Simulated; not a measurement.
# (GaAs)2(ZnSe)2 [001] superlattice, started as zinc blende: from the cell to its phonons, part 2 of 2

Aim: the vibrations of (GaAs)2(ZnSe)2 [001] superlattice, started as zinc blende, their spectra, and whether the structure is stable.

DFT PBEsol, scalar-relativistic, plane waves, PAW.

So far. Step 4 (Relaxing to small forces for the phonons): The largest force component left is 0.14 meV/Å and the pressure is 0.000 GPa, within the tolerances set. The cell now holds 22.67 Å³/atom. The relaxed cell has a, b, c = 3.997, 4.033, 11.253 Å (conventional setting).

The structure was built from a prototype and need not be the compound's stable phase.

## (5) Modes at Γ

The zone centre is the only wavevector solved here; it holds the modes that light can see, as far as symmetry allows. No field response is asked.

input.yaml

```yaml
crystal:
  lattice:
    - [2.8261958413, 2.8261958413, 0.0]
    - [-2.8518583981, 2.8518583981, 0.0]
    - [0.0, 0.0, 11.2532244405]
  atoms:
    - { symbol: As, position: [0.5, 0.0, 0.1268595071] }
    - { symbol: As, position: [1.0, 0.5, 0.3774528288] }
    - { symbol: Ga, position: [0.0, 0.0, 0.0066261961] }
    - { symbol: Ga, position: [0.5, 0.5, 0.2562115265] }
    - { symbol: Se, position: [0.5, 0.0, 0.6251608511] }
    - { symbol: Se, position: [1.0, 0.5, 0.8735053957] }
    - { symbol: Zn, position: [0.0, 0.0, 0.4920796788] }
    - { symbol: Zn, position: [0.5, 0.5, 0.7421040157] }
kpoints:
  mp_grid: { grid: [8, 8, 4] }
hamiltonian:
  xc: pbesol
scf:
  occupations: { method: gaussian, width: 0.01 }
output:
  eigenvalues: true
phonons:
  method: dfpt
```

The run is started by

```sh
> dft run input.yaml --threads 4 --pin off --max-ram 14336MiB --backend cpu --events-out ev --progress --plain --runs-dir out
```

It took 13 min on 4 threads of Arm Neoverse V1, shared host; peak memory 4.2 GiB; 49 min of CPU time.

Numbers from this step:

```
sum-rule residual before enforcement                    : 5.66e-5 eV/Å²
point group                                             : mm2
highest optical mode at the zone centre (no LO-TO term) : 279.2 cm⁻¹
lowest optical zone-centre mode                         : 56.39 cm⁻¹
```

Without the LO-TO term. Patterns of degenerate modes are one choice out of their space. Modes at Γ, with each element's share of the kinetic energy:

| mode | frequency (cm⁻¹) | symmetry | As % | Ga % | Se % | Zn % |
| --- | --- | --- | --- | --- | --- | --- |
| 1 | 0.0 | acoustic | 26 | 24 | 27 | 23 |
| 2 | 0.0 | acoustic | 26 | 24 | 27 | 23 |
| 3 | 0.0 | acoustic | 26 | 24 | 27 | 23 |
| 4 | 56.4 | B1 | 6 | 5 | 35 | 55 |
| 5 | 59.1 | B2 | 19 | 24 | 27 | 30 |
| 6 | 60.1 | B2 | 33 | 17 | 14 | 36 |
| 7 | 61.0 | B1 | 24 | 26 | 21 | 29 |
| 8 | 66.8 | B2 | 15 | 48 | 23 | 13 |
| 9 | 70.7 | B1 | 40 | 49 | 4 | 7 |
| 10 | 116.1 | A1 | 24 | 20 | 30 | 25 |
| 11 | 117.7 | A1 | 22 | 21 | 32 | 24 |
| 12 | 176.4 | B1 | 0 | 0 | 54 | 46 |
| 13 | 186.1 | B1 | 1 | 0 | 58 | 41 |
| 14 | 186.6 | B2 | 0 | 43 | 56 | 1 |
| 15 | 196.5 | A1 | 28 | 2 | 52 | 18 |
| 16 | 204.1 | A1 | 19 | 23 | 5 | 53 |
| 17 | 211.6 | A1 | 7 | 3 | 40 | 50 |
| 18 | 228.8 | B2 | 51 | 39 | 5 | 5 |
| 19 | 233.5 | B2 | 5 | 4 | 47 | 44 |
| 20 | 257.7 | A1 | 32 | 54 | 9 | 5 |
| 21 | 262.7 | B2 | 51 | 1 | 0 | 48 |
| 22 | 262.9 | A1 | 42 | 52 | 4 | 2 |
| 23 | 266.0 | B1 | 53 | 47 | 0 | 0 |
| 24 | 279.2 | B1 | 51 | 49 | 0 | 0 |

Displacements in mode 4 (56.4 cm⁻¹), the largest set to 1:
```
As1 -0.08 -0.08  0.00
As2 -0.33 -0.33  0.00
Ga3 -0.03 -0.03  0.00
Ga4 -0.33 -0.33  0.00
Se5 -0.38 -0.38  0.00
Se6  0.75  0.75  0.00
Zn7 -0.59 -0.59  0.00
Zn8  1.00  1.00  0.00
```

Displacements in mode 7 (61.0 cm⁻¹), the largest set to 1:
```
As1 -0.89 -0.89  0.00
As2 -0.26 -0.26  0.00
Ga3 -0.94 -0.94  0.00
Ga4 -0.36 -0.36  0.00
Se5  0.82  0.82  0.00
Se6  0.22  0.22  0.00
Zn7  1.00  1.00  0.00
Zn8  0.43  0.43  0.00
```

Before it was imposed, the acoustic sum rule was missed by 5.7e-5 eV/Å². Small misses are needed for a sound result but don't prove that mesh and cutoff are converged. The lowest optical mode is real, 56.4 cm⁻¹.

## (6) Isotope substitution, element Ga, natural mass 69.723 amu

An isotope changes the mass and not the force constants, so no new electronic calculation is needed; the shifts show which modes move this element.

The same force constants with the mass of Ga changed from 69.723 to 70.925 u (phonopy, no LO-TO term). Both lists are sorted by frequency; levels can cross, so a row need not hold one and the same mode. Modes under 3 cm⁻¹ are left out. Isotope shifts, by row:

| q | rank | natural mass (cm⁻¹) | changed mass (cm⁻¹) |
| --- | --- | --- | --- |
| 0 0 0 | 4 | 56.39 | 56.37 |
| 0 0 0 | 5 | 59.15 | 59.03 |
| 0 0 0 | 6 | 60.07 | 59.98 |
| 0 0 0 | 7 | 61.04 | 60.9 |
| 0 0 0 | 8 | 66.84 | 66.57 |
| 0 0 0 | 9 | 70.74 | 70.45 |
| 0 0 0 | 10 | 116.1 | 115.9 |
| 0 0 0 | 11 | 117.7 | 117.5 |
| 0 0 0 | 12 | 176.4 | 176.4 |
| 0 0 0 | 13 | 186.1 | 185.9 |
| 0 0 0 | 14 | 186.6 | 186.1 |
| 0 0 0 | 15 | 196.5 | 196.4 |
| 0 0 0 | 16 | 204.1 | 203.7 |
| 0 0 0 | 17 | 211.6 | 211.5 |
| 0 0 0 | 18 | 228.8 | 228.1 |
| 0 0 0 | 19 | 233.5 | 233.4 |
| 0 0 0 | 20 | 257.7 | 256.5 |
| 0 0 0 | 21 | 262.7 | 261.7 |
| 0 0 0 | 22 | 262.9 | 262.7 |
| 0 0 0 | 23 | 266 | 264.9 |
| 0 0 0 | 24 | 279.2 | 278.1 |

A mode of this element alone would shift by -0.85 %. The highest zone-centre frequency without the field goes from 279.2 to 278.1 cm⁻¹ (-0.4 %). The product of the frequency ratios over all optical modes at Γ is 0.956; the product rule, (m/m′)^(3k/2) (M′/M)^(3/2) with k = 2 such atoms and M the mass of the cell, gives 0.956.

## (7) Another isotope, element Se, natural mass 78.971 amu

The same for Se, from 78.97 to 81.92 u.

The same force constants with the mass of Se changed from 78.971 to 81.917 u (phonopy, no LO-TO term). Both lists are sorted by frequency; levels can cross, so a row need not hold one and the same mode. Modes under 3 cm⁻¹ are left out. Isotope shifts, by row:

| q | rank | natural mass (cm⁻¹) | changed mass (cm⁻¹) |
| --- | --- | --- | --- |
| 0 0 0 | 4 | 56.39 | 56.03 |
| 0 0 0 | 5 | 59.15 | 58.85 |
| 0 0 0 | 6 | 60.07 | 59.92 |
| 0 0 0 | 7 | 61.04 | 60.8 |
| 0 0 0 | 8 | 66.84 | 66.56 |
| 0 0 0 | 9 | 70.74 | 70.69 |
| 0 0 0 | 10 | 116.1 | 115.4 |
| 0 0 0 | 11 | 117.7 | 117 |
| 0 0 0 | 12 | 176.4 | 174.7 |
| 0 0 0 | 13 | 186.1 | 184.1 |
| 0 0 0 | 14 | 186.6 | 184.7 |
| 0 0 0 | 15 | 196.5 | 194.6 |
| 0 0 0 | 16 | 204.1 | 203.9 |
| 0 0 0 | 17 | 211.6 | 210.1 |
| 0 0 0 | 18 | 228.8 | 228.5 |
| 0 0 0 | 19 | 233.5 | 231.7 |
| 0 0 0 | 20 | 257.7 | 257.3 |
| 0 0 0 | 21 | 262.7 | 262.7 |
| 0 0 0 | 22 | 262.9 | 262.7 |
| 0 0 0 | 23 | 266 | 266 |
| 0 0 0 | 24 | 279.2 | 279.2 |

A mode of this element alone would shift by -1.81 %. The highest zone-centre frequency without the field goes from 279.2 to 279.2 cm⁻¹ (-0.0 %). The product of the frequency ratios over all optical modes at Γ is 0.910; the product rule, (m/m′)^(3k/2) (M′/M)^(3/2) with k = 2 such atoms and M the mass of the cell, gives 0.910.

## (8) Another isotope, element Zn, natural mass 65.38 amu

The same for Zn, from 65.38 to 67.92 u.

A mode of this element alone would shift by -1.89 %. The highest zone-centre frequency without the field goes from 279.2 to 279.2 cm⁻¹ (-0.0 %). The product of the frequency ratios over all optical modes at Γ is 0.904; the product rule, (m/m′)^(3k/2) (M′/M)^(3/2) with k = 2 such atoms and M the mass of the cell, gives 0.904.

## (9) Summary of results

```
space group after relaxation (within 0.01 Å)            : Pmm2
volume per atom                                         : 22.7 Å³
gap on the k-mesh                                       : 0.181 eV
highest optical mode at the zone centre (no LO-TO term) : 279 cm⁻¹
lowest optical zone-centre mode                         : 56.4 cm⁻¹
imaginary modes at Γ (the only wavevector solved)       : none
```

What this shows: The structure is stable against zone-centre distortions, since no mode there is imaginary; other wavevectors were not solved, so zone-boundary instabilities are untested. Without the field, the optical modes at Γ span 56 to 279 cm⁻¹. No dispersion was computed. The starting cell was built on a prototype and not taken from a measurement, so the phase need not exist. These are harmonic frequencies at zero temperature: anharmonic shifts, linewidths and thermal expansion are left out.

[Logs are printed without paths, hosts, clocks, repeated set-up lines and the standing remarks that a program may print on its own settings, such as how far it seeks lower states.]

[Hosts, paths, dates, database ids (printed as entryN), source tags and the programs' standing remarks are cut or masked in the printed files.]
